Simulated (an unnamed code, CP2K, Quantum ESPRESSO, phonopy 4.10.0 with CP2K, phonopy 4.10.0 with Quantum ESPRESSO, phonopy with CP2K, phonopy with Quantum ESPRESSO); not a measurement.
## AlH3 (Pm-3m): what a setting does to phonons from forces

Which setting is enough for the force constants of AlH3 (Pm-3m)?

Method: DFT LDA, scalar-relativistic, plane waves, JTH PAW pseudopotentials (first level), in Quantum ESPRESSO 7.5.

Report form: the programs' logs are mostly left out.

The structure was built from a prototype and need not be the compound's stable phase.

## Step 1: Set-up

It takes space group Pm-3m (No. 221, cubic). The conventional cell has a = 3.754 Å, b = 3.754 Å, c = 3.754 Å, α = 90.00°, β = 90.00°, γ = 90.00°. Nearest to Al lie 6 H at 1.88 Å. Nearest to H lie 2 Al at 1.88 Å. Farther neighbours are not listed.

## Step 2: A first look

A cheap run with smearing and empty bands tells whether the crystal has a gap, which sets the smearing width and the k meshes later on.

This step: DFT LDA, scalar-relativistic, plane waves, PAW; PAW set soft_1 (unnamed code).

Contents of input.yaml:

```yaml
crystal:
  lattice:
    - [3.7539, 0.0, 0.0]
    - [0.0, 3.7539, 0.0]
    - [0.0, 0.0, 3.7539]
  atoms:
    - { symbol: Al, position: [0.0, 0.0, 0.0] }
    - { symbol: H, position: [0.5, 0.0, 0.0] }
    - { symbol: H, position: [0.0, 0.5, 0.0] }
    - { symbol: H, position: [0.0, 0.0, 0.5] }
kpoints:
  mp_grid: { grid: [6, 6, 6] }
hamiltonian:
  xc: lda
  pseudopotentials: { kind: paw, paw: { folder: soft_1 }, xc_functional: pbe }
scf:
  occupations: { method: gaussian, width: 0.1 }
output:
  forces: true
  stress: true
  eigenvalues: true
```

Run with:

```
dft run input.yaml --threads 4 --pin off --max-ram 9216MiB --backend cpu --events-out ev --progress --plain --runs-dir out
```

Wall time 0.76 s (4 threads of Arm Neoverse V2, shared host); peak memory 0.25 GiB.

Numbers from this step:

* pressure: -11.03 GPa
* volume per atom: 13.22 Å³
* gap on the k-mesh: 0 eV

No gap opens on this mesh, so smearing is kept; the start stands at -11 GPa.

## Step 3: Relaxing the cell, Quantum ESPRESSO LDA

A level has its own equilibrium cell, which is sought here; levels that aren't relaxed below take the first one's cell. Plane waves with JTH PAW potentials: the basis doesn't move with the atoms and converges with the cutoff.

This step: DFT LDA, scalar-relativistic, plane waves, JTH PAW pseudopotentials (Quantum ESPRESSO 7.5).

Contents of relax.py:

```python
import os
import numpy as np
from ase.io import read, write
from ase.calculators.espresso import Espresso, EspressoProfile
from ase.constraints import FixSymmetry
from ase.optimize import BFGS
from ase.filters import FrechetCellFilter

def calculator(label):
    return Espresso(profile=EspressoProfile(command='mpirun -n 4 pw.x -nk 4', pseudo_dir=os.path.abspath('pseudo')), directory=label,
                    pseudopotentials={'Al': 'Al.upf', 'H': 'H.upf'}, kpts=(12, 12, 12),
                    input_data=dict(ecutwfc=54.0, ecutrho=270.0, occupations='smearing', smearing='fd', degauss=0.00735, conv_thr=1e-10,
                                    mixing_beta=0.7, electron_maxstep=200, tprnfor=True, tstress=True, disk_io='none'))

atoms = read('POSCAR')
atoms.set_constraint(FixSymmetry(atoms, symprec=1e-3))
atoms.calc = calculator('relax')
opt = BFGS(FrechetCellFilter(atoms), trajectory='relax.traj')
if not opt.run(fmax=0.002, steps=80):
    raise RuntimeError('relaxation not converged')
print('cell', atoms.cell.cellpar().round(4), 'volume per atom', round(atoms.get_volume() / len(atoms), 4))
```

Contents of POSCAR:

```
Al H 
 1.0000000000000000
     3.7538999999999998    0.0000000000000000    0.0000000000000000
     0.0000000000000000    3.7538999999999998    0.0000000000000000
     0.0000000000000000    0.0000000000000000    3.7538999999999998
 Al  H  
   1   3
Direct
  0.0000000000000000  0.0000000000000000  0.0000000000000000
  0.5000000000000000  0.0000000000000000  0.0000000000000000
  0.0000000000000000  0.5000000000000000  0.0000000000000000
  0.0000000000000000  0.0000000000000000  0.5000000000000000
```

Run with:

```
python relax.py
```

Relaxation path:

```csv
step,energy less that of the first step (eV),volume (Å³)
1,0.0000,52.90
2,-0.0342,52.39
3,-0.4504,45.09
4,-0.6049,38.81
```

```csv
"conventional cell, symmetrised",before,after,change
a (Å),3.754,3.386,-9.8 %
b (Å),3.754,3.386,-9.8 %
c (Å),3.754,3.386,-9.8 %
volume (Å³/atom),13.22,9.70,-26.6 %
```

Final coordinates:

```xyz
4
Lattice="3.3858 0.0000 0.0000 0.0000 3.3858 0.0000 0.0000 0.0000 3.3858" Properties=species:S:1:pos:R:3 pbc="T T T"
Al    0.0000    0.0000    0.0000
H     1.6929    0.0000    0.0000
H     0.0000    1.6929    0.0000
H     0.0000    0.0000    1.6929
```

Worked out from the results:

```yaml
volume_per_atom: 9.703 Å³
```

The cutoff is raised for this step, since the stress converges more slowly than the forces and a low one would shrink the cell.

## Step 4: Forces on displaced atoms, Quantum ESPRESSO LDA (own cell)

At the zone centre all cells move alike, so single atoms of the unit cell are moved, by 0.02 Å along the few directions that symmetry leaves unlike. A plane-wave run of another program serves as the yardstick of the series.

Contents of forces.py:

```python
import os
import numpy as np
from ase.io import read, write
from ase.calculators.espresso import Espresso, EspressoProfile
from glob import glob

def calculator(label):
    return Espresso(profile=EspressoProfile(command='mpirun -n 4 pw.x -nk 4', pseudo_dir=os.path.abspath('pseudo')), directory=label,
                    pseudopotentials={'Al': 'Al.upf', 'H': 'H.upf'}, kpts=(12, 12, 12),
                    input_data=dict(ecutwfc=40.0, ecutrho=200.0, occupations='smearing', smearing='fd', degauss=0.00735, conv_thr=1e-10,
                                    mixing_beta=0.7, electron_maxstep=200, tprnfor=True, tstress=False, disk_io='none'))

forces = []
for name in sorted(glob('POSCAR-*')):
    atoms = read(name, format='vasp')
    atoms.calc = calculator(name.replace('POSCAR', 'disp'))
    forces.append(atoms.get_forces())
    print(name, 'energy', round(atoms.get_potential_energy(), 6), 'eV  largest force', round(float(abs(forces[-1]).max()), 5), 'eV/A', flush=True)
np.save('forces.npy', np.array(forces))
```

Contents of POSCAR:

```
Al H 
 1.0000000000000000
     3.3857802000000001    0.0000000000000000    0.0000000000000000
     0.0000000000000000    3.3857802000000001    0.0000000000000000
     0.0000000000000000    0.0000000000000000    3.3857802000000001
 Al  H  
   1   3
Direct
  0.0000000000000000  0.0000000000000000  0.0000000000000000
  0.5000000000000000  0.0000000000000000  0.0000000000000000
  0.0000000000000000  0.5000000000000000  0.0000000000000000
  0.0000000000000000  0.0000000000000000  0.5000000000000000
```

Contents of displace.py:

```python
import phonopy
from phonopy.interface.calculator import read_crystal_structure, write_supercells_with_displacements

cell, info = read_crystal_structure('POSCAR', interface_mode='vasp')
ph = phonopy.Phonopy(cell, supercell_matrix=[1, 1, 1], primitive_matrix='P')
ph.generate_displacements(distance=0.02)
write_supercells_with_displacements('vasp', ph.supercell, ph.supercells_with_displacements)
ph.save('phonopy_disp.yaml')
print(len(ph.supercells_with_displacements), 'displaced supercells of', len(ph.supercell), 'atoms')
```

Run with:

```
python displace.py
python forces.py
```

The largest force components lie between 0.18 and 0.20 eV/Å. The forces are taken at 40 Ry, well under the cutoff of the relaxation, so they carry a larger basis error.

## Step 5: From forces to phonons, Quantum ESPRESSO LDA (own cell)

Forces over shifts give the constants, symmetry fills in the rest, and the drift of the forces is removed so that the acoustic modes vanish at Γ.

Contents of phonons.py:

```python
import numpy as np
import phonopy

ph = phonopy.load('phonopy_disp.yaml', produce_fc=False, is_nac=False)
f = np.load('forces.npy')
ph.forces = f - f.mean(axis=1, keepdims=True)
ph.produce_force_constants()
ph.symmetrize_force_constants()
ph.run_qpoints([[0, 0, 0]])
print('THz', np.round(ph.qpoints.frequencies[0], 3))
ph.set_irreps([0, 0, 0], degeneracy_tolerance=0.05)
ph.show_irreps()
```

Run with:

```
python phonons.py
```

Worked out from the results:

| Item | Value |
| --- | --- |
| highest optical zone-centre mode (no LO-TO term) | 1912 cm⁻¹ |
| lowest optical zone-centre mode | 481.7 cm⁻¹ |

No LO-TO term; unit eigenvectors of the mass-weighted matrix. Modes at Γ, with each element's share of the kinetic energy:

```csv
mode,frequency (cm⁻¹),symmetry,Al %,H %
1,0.0,T1u,90,10
2,0.0,T1u,90,10
3,0.0,T1u,90,10
4,481.7,T1u,8,92
5,481.7,T1u,8,92
6,481.7,T1u,8,92
7,562.4,T2u,0,100
8,562.4,T2u,0,100
9,562.4,T2u,0,100
10,1912.0,T1u,2,98
11,1912.0,T1u,2,98
12,1912.0,T1u,2,98
```

Displacements in mode 4 (481.7 cm⁻¹), the largest set to 1:
```
Al1 -0.08 -0.01 -0.01
H2   0.18  0.14  0.12
H3   1.00  0.03  0.12
H4   1.00  0.14  0.02
```

Displacements in mode 11 (1912.0 cm⁻¹), the largest set to 1:
```
Al1  0.00  0.00 -0.03
H2   0.00  0.00 -0.12
H3   0.00  0.01 -0.12
H4   0.00  0.00  1.00
```

The lowest optical mode at Γ lies at 482 cm⁻¹.

## Step 6: Forces on displaced atoms, cutoff 900 Ry

The cutoff sets the plane-wave basis or, with atomic orbitals, the real-space grid on which the energy ripples as atoms move; second derivatives magnify both errors, so it is scanned. Gaussian orbitals (DZVP-MOLOPT-SR-GTH) carry the states and a plane-wave grid the density; both limit the forces.

This step: DFT LDA, Gaussian and plane waves, DZVP-MOLOPT-SR-GTH basis, GTH pseudopotentials (CP2K 2026.2).

Contents of forces.py:

```python
import os
import numpy as np
from ase.io import read, write
from ase.units import Rydberg
from ase.calculators.cp2k import CP2K
from glob import glob

INP = '''&FORCE_EVAL
 &DFT
  &XC
   &XC_FUNCTIONAL PADE
   &END
  &END
  &MGRID
   REL_CUTOFF 60
  &END
  &QS
   EPS_DEFAULT 1E-12
  &END
  &KPOINTS
   SCHEME MONKHORST-PACK 12 12 12
   GAMMA_CENTERED T
  &END
  &SCF
   EPS_SCF 2E-8
   SCF_GUESS ATOMIC
   ADDED_MOS 8
   &DIAGONALIZATION
   &END
   &MIXING
    METHOD BROYDEN_MIXING
    ALPHA 0.2
    NBUFFER 10
   &END
   &SMEAR
    METHOD FERMI_DIRAC
    ELECTRONIC_TEMPERATURE 1160
   &END
  &END
 &END
&END'''

def calculator(label):
    return CP2K(command='mpirun -n 4 cp2k.psmp -s', label=label, xc=None, basis_set='DZVP-MOLOPT-SR-GTH', basis_set_file='BASIS_MOLOPT',
                potential_file='GTH_POTENTIALS', pseudo_potential='GTH-PADE', cutoff=900 * Rydberg, max_scf=200,
                stress_tensor=False, print_level='MEDIUM', inp=INP)

forces = []
for name in sorted(glob('POSCAR-*')):
    atoms = read(name, format='vasp')
    atoms.calc = calculator(name.replace('POSCAR', 'disp'))
    forces.append(atoms.get_forces())
    print(name, 'energy', round(atoms.get_potential_energy(), 6), 'eV  largest force', round(float(abs(forces[-1]).max()), 5), 'eV/A', flush=True)
    atoms.calc.close()
np.save('forces.npy', np.array(forces))
```

POSCAR is that of step 4.

displace.py is that of step 4.

Run with:

```
python displace.py
python forces.py
```

The largest force components lie between 0.18 and 0.19 eV/Å.

## Step 7: Force constants by phonopy, cutoff 900 Ry

phonons.py is that of step 5.

Run with:

```
python phonons.py
```

The highest optical mode goes from 1912 cm⁻¹ in the first run to 1882 cm⁻¹ in the same cell.

## Step 8: Side by side: Quantum ESPRESSO LDA JTH PAW 40 (own cell) and CP2K LDA DZVP-MOLOPT-SR-GTH 900

Both runs label their modes, so like is set beside like.

Numbers from this step:

* root-mean-square difference: 33.63 cm⁻¹
* largest difference: 39.69 cm⁻¹

Optical modes, paired by symmetry label. Frequencies side by side, by row:

```csv
q (reciprocal lattice),mode,Quantum ESPRESSO LDA JTH PAW 40 (own cell) (cm⁻¹),CP2K LDA DZVP-MOLOPT-SR-GTH 900 (cm⁻¹)
0 0 0,4,481.7,521.4
0 0 0,5,481.7,521.4
0 0 0,6,481.7,521.4
0 0 0,7,562.4,592.3
0 0 0,8,562.4,592.3
0 0 0,9,562.4,592.3
0 0 0,10,1912,1882
0 0 0,11,1912,1882
0 0 0,12,1912,1882
```

The largest difference on the solved modes is 39.7 cm⁻¹, 2.1 % of the first level's highest frequency, on a mode that goes from 482 to 521 cm⁻¹.

## Step 9: Displaced cells, cutoff 150 Ry

forces.py, as its differences from that of step 6:

```diff
@@ -44,3 +44,3 @@
     return CP2K(command='mpirun -n 4 cp2k.psmp -s', label=label, xc=None, basis_set='DZVP-MOLOPT-SR-GTH', basis_set_file='BASIS_MOLOPT',
-                potential_file='GTH_POTENTIALS', pseudo_potential='GTH-PADE', cutoff=900 * Rydberg, max_scf=200,
+                potential_file='GTH_POTENTIALS', pseudo_potential='GTH-PADE', cutoff=150 * Rydberg, max_scf=200,
                 stress_tensor=False, print_level='MEDIUM', inp=INP)
```

POSCAR is that of step 6.

displace.py is that of step 6.

Run with:

```
python displace.py
python forces.py
```

The largest force components lie between 0.19 and 0.85 eV/Å. The forces don't sum to zero: up to 0.67 eV/Å is left over, a ripple of the grid that the frequencies inherit.

## Step 10: From forces to phonons, cutoff 150 Ry

phonons.py is that of step 7.

Run with:

```
python phonons.py
```

The highest optical mode goes from 1912 cm⁻¹ in the first run to 3071 cm⁻¹ in the same cell. An imaginary mode of 3518i cm⁻¹ appears.

## Step 11: The two compared: Quantum ESPRESSO LDA JTH PAW 40 (own cell) and CP2K LDA DZVP-MOLOPT-SR-GTH 150

Worked out from the results:

```
root-mean-square difference : 2652 cm⁻¹
largest difference          : 4080 cm⁻¹
```

Optical modes, paired by symmetry label. Frequencies side by side, by row:

```csv
q (reciprocal lattice),mode,Quantum ESPRESSO LDA JTH PAW 40 (own cell) (cm⁻¹),CP2K LDA DZVP-MOLOPT-SR-GTH 150 (cm⁻¹)
0 0 0,4,481.7,-1282
0 0 0,5,481.7,-1282
0 0 0,6,481.7,-1282
0 0 0,7,562.4,-3518
0 0 0,8,562.4,-3518
0 0 0,9,562.4,-3518
0 0 0,10,1912,3071
0 0 0,11,1912,3071
0 0 0,12,1912,3071
```

The largest difference on the solved modes is 4080.1 cm⁻¹, 213 % of the first level's highest frequency, on a mode that goes from 562 to 3518i cm⁻¹.

## Step 12: Displaced cells, cutoff 250 Ry

forces.py, as its differences from that of step 9:

```diff
@@ -44,3 +44,3 @@
     return CP2K(command='mpirun -n 4 cp2k.psmp -s', label=label, xc=None, basis_set='DZVP-MOLOPT-SR-GTH', basis_set_file='BASIS_MOLOPT',
-                potential_file='GTH_POTENTIALS', pseudo_potential='GTH-PADE', cutoff=150 * Rydberg, max_scf=200,
+                potential_file='GTH_POTENTIALS', pseudo_potential='GTH-PADE', cutoff=250 * Rydberg, max_scf=200,
                 stress_tensor=False, print_level='MEDIUM', inp=INP)
```

POSCAR is that of step 9.

displace.py is that of step 9.

Run with:

```
python displace.py
python forces.py
```

The largest force components lie between 0.18 and 0.19 eV/Å.

## Step 13: From forces to phonons, cutoff 250 Ry

phonons.py is that of step 10.

Run with:

```
python phonons.py
```

The highest optical mode goes from 1912 cm⁻¹ in the first run to 1878 cm⁻¹ in the same cell.

## Step 14: The two compared: Quantum ESPRESSO LDA JTH PAW 40 (own cell) and CP2K LDA DZVP-MOLOPT-SR-GTH 250

Worked out from the results:

| Property | Result |
| --- | --- |
| root-mean-square difference | 30.08 cm⁻¹ |
| largest difference | 35.99 cm⁻¹ |

Optical modes, paired by symmetry label. Frequencies side by side, by row:

```csv
q (reciprocal lattice),mode,Quantum ESPRESSO LDA JTH PAW 40 (own cell) (cm⁻¹),CP2K LDA DZVP-MOLOPT-SR-GTH 250 (cm⁻¹)
0 0 0,4,481.7,517.7
0 0 0,5,481.7,517.7
0 0 0,6,481.7,517.7
0 0 0,7,562.4,579.2
0 0 0,8,562.4,579.2
0 0 0,9,562.4,579.2
0 0 0,10,1912,1878
0 0 0,11,1912,1878
0 0 0,12,1912,1878
```

The largest difference on the solved modes is 36.0 cm⁻¹, 1.9 % of the first level's highest frequency, on a mode that goes from 482 to 518 cm⁻¹.

## Step 15: Forces on displaced atoms, cutoff 400 Ry

forces.py, as its differences from that of step 12:

```diff
@@ -44,3 +44,3 @@
     return CP2K(command='mpirun -n 4 cp2k.psmp -s', label=label, xc=None, basis_set='DZVP-MOLOPT-SR-GTH', basis_set_file='BASIS_MOLOPT',
-                potential_file='GTH_POTENTIALS', pseudo_potential='GTH-PADE', cutoff=250 * Rydberg, max_scf=200,
+                potential_file='GTH_POTENTIALS', pseudo_potential='GTH-PADE', cutoff=400 * Rydberg, max_scf=200,
                 stress_tensor=False, print_level='MEDIUM', inp=INP)
```

POSCAR is that of step 12.

displace.py is that of step 12.

Run with:

```
python displace.py
python forces.py
```

The largest force components lie between 0.18 and 0.19 eV/Å.

## Step 16: From forces to phonons, cutoff 400 Ry

phonons.py is that of step 13.

Run with:

```
python phonons.py
```

The highest optical mode goes from 1912 cm⁻¹ in the first run to 1882 cm⁻¹ in the same cell.

## Step 17: The two compared: Quantum ESPRESSO LDA JTH PAW 40 (own cell) and CP2K LDA DZVP-MOLOPT-SR-GTH 400

Worked out from the results:

```yaml
root_mean_square_difference: 33.63 cm⁻¹
largest_difference: 39.69 cm⁻¹
```

Optical modes, paired by symmetry label. Frequencies side by side, by row:

```csv
q (reciprocal lattice),mode,Quantum ESPRESSO LDA JTH PAW 40 (own cell) (cm⁻¹),CP2K LDA DZVP-MOLOPT-SR-GTH 400 (cm⁻¹)
0 0 0,4,481.7,521.4
0 0 0,5,481.7,521.4
0 0 0,6,481.7,521.4
0 0 0,7,562.4,592.3
0 0 0,8,562.4,592.3
0 0 0,9,562.4,592.3
0 0 0,10,1912,1882
0 0 0,11,1912,1882
0 0 0,12,1912,1882
```

The largest difference on the solved modes is 39.7 cm⁻¹, 2.1 % of the first level's highest frequency, on a mode that goes from 482 to 521 cm⁻¹.

## Step 18: Displaced cells, cutoff 600 Ry

forces.py, as its differences from that of step 15:

```diff
@@ -44,3 +44,3 @@
     return CP2K(command='mpirun -n 4 cp2k.psmp -s', label=label, xc=None, basis_set='DZVP-MOLOPT-SR-GTH', basis_set_file='BASIS_MOLOPT',
-                potential_file='GTH_POTENTIALS', pseudo_potential='GTH-PADE', cutoff=400 * Rydberg, max_scf=200,
+                potential_file='GTH_POTENTIALS', pseudo_potential='GTH-PADE', cutoff=600 * Rydberg, max_scf=200,
                 stress_tensor=False, print_level='MEDIUM', inp=INP)
```

POSCAR is that of step 15.

displace.py is that of step 15.

Run with:

```
python displace.py
python forces.py
```

The largest force components lie between 0.18 and 0.19 eV/Å.

## Step 19: From forces to phonons, cutoff 600 Ry

phonons.py is that of step 16.

Run with:

```
python phonons.py
```

The highest optical mode goes from 1912 cm⁻¹ in the first run to 1882 cm⁻¹ in the same cell.

## Step 20: Side by side: Quantum ESPRESSO LDA JTH PAW 40 (own cell) and CP2K LDA DZVP-MOLOPT-SR-GTH 600

Optical modes, paired by symmetry label. Frequencies side by side, by row:

```csv
q (reciprocal lattice),mode,Quantum ESPRESSO LDA JTH PAW 40 (own cell) (cm⁻¹),CP2K LDA DZVP-MOLOPT-SR-GTH 600 (cm⁻¹)
0 0 0,4,481.7,521.4
0 0 0,5,481.7,521.4
0 0 0,6,481.7,521.4
0 0 0,7,562.4,592.3
0 0 0,8,562.4,592.3
0 0 0,9,562.4,592.3
0 0 0,10,1912,1882
0 0 0,11,1912,1882
0 0 0,12,1912,1882
```

The largest difference on the solved modes is 39.7 cm⁻¹, 2.1 % of the first level's highest frequency, on a mode that goes from 482 to 521 cm⁻¹.

## Step 21: The ladder

Results are set side by side.

Optical modes at the zone centre, no LO-TO term. Levels:

```csv
level,volume (Å³/atom),highest (cm⁻¹),median (cm⁻¹),lowest optical (cm⁻¹),imaginary modes
Quantum ESPRESSO LDA JTH PAW 40 (own cell),9.703,1912,562.4,481.7,0
CP2K LDA DZVP-MOLOPT-SR-GTH 900,9.703,1882,592.3,521.4,0
CP2K LDA DZVP-MOLOPT-SR-GTH 150,9.703,3071,-1282,-3518,6
CP2K LDA DZVP-MOLOPT-SR-GTH 250,9.703,1878,579.2,517.7,0
CP2K LDA DZVP-MOLOPT-SR-GTH 400,9.703,1882,592.3,521.4,0
CP2K LDA DZVP-MOLOPT-SR-GTH 600,9.703,1882,592.3,521.4,0
```

The highest mode spans 1878.3 to 3070.9 cm⁻¹ over the rows.

## Step 22: Results

| Quantity | Value |
| --- | --- |
| space group after relaxation | Pm-3m |
| highest and lowest optical mode, Quantum ESPRESSO LDA JTH PAW 40 (own cell) | 1912 and 482 cm⁻¹ |
| highest and lowest optical mode, CP2K LDA DZVP-MOLOPT-SR-GTH 900 | 1882 and 521 cm⁻¹ |
| highest and lowest optical mode, CP2K LDA DZVP-MOLOPT-SR-GTH 150 | 3071 and -3518 cm⁻¹ |
| highest and lowest optical mode, CP2K LDA DZVP-MOLOPT-SR-GTH 250 | 1878 and 518 cm⁻¹ |
| highest and lowest optical mode, CP2K LDA DZVP-MOLOPT-SR-GTH 400 | 1882 and 521 cm⁻¹ |
| highest and lowest optical mode, CP2K LDA DZVP-MOLOPT-SR-GTH 600 | 1882 and 521 cm⁻¹ |
| highest optical zone-centre mode (no LO-TO term) (first level) | 1912 cm⁻¹ |

**Reading.** Beside CP2K LDA DZVP-MOLOPT-SR-GTH 900, CP2K LDA DZVP-MOLOPT-SR-GTH 250, CP2K LDA DZVP-MOLOPT-SR-GTH 400 and CP2K LDA DZVP-MOLOPT-SR-GTH 600 hold all modes within the tolerance of 19 cm⁻¹, while CP2K LDA DZVP-MOLOPT-SR-GTH 150 moves one by 4110.0 cm⁻¹. Against the plane-wave reference CP2K LDA DZVP-MOLOPT-SR-GTH 900 misses by 1.8 % of its highest frequency (root mean square), an offset that the series doesn't resolve (program, basis, potentials). With Quantum ESPRESSO LDA the optical modes of AlH3 at the zone centre run from 482 to 1912 cm⁻¹, so it is stable at Γ. Only CP2K LDA DZVP-MOLOPT-SR-GTH 150 has imaginary modes at the zone centre. All members share one cell. These are harmonic frequencies at zero temperature: anharmonic shifts and linewidths and thermal expansion are left out. In a metal the frequencies hang on the k mesh and the smearing, most of all near Kohn anomalies. The unnamed code's run uses PAW files made for PBE under another functional. The structure is a hypothetical one, built on a prototype. The electrons are smeared by 0.0999611 eV in the forces, which acts like an electron temperature; in a metal or semimetal, modes can move by several per cent with it and with the k mesh.

[Host names and launcher messages were left out of these logs when they were recorded.]

[Logs are printed without paths, hosts, clocks, repeated set-up lines and the standing remarks that a program may print on its own settings, such as how far it seeks lower states.]

[Hosts, paths, dates, database ids (printed as entryN), source tags and the programs' standing remarks are cut or masked in the printed files.]
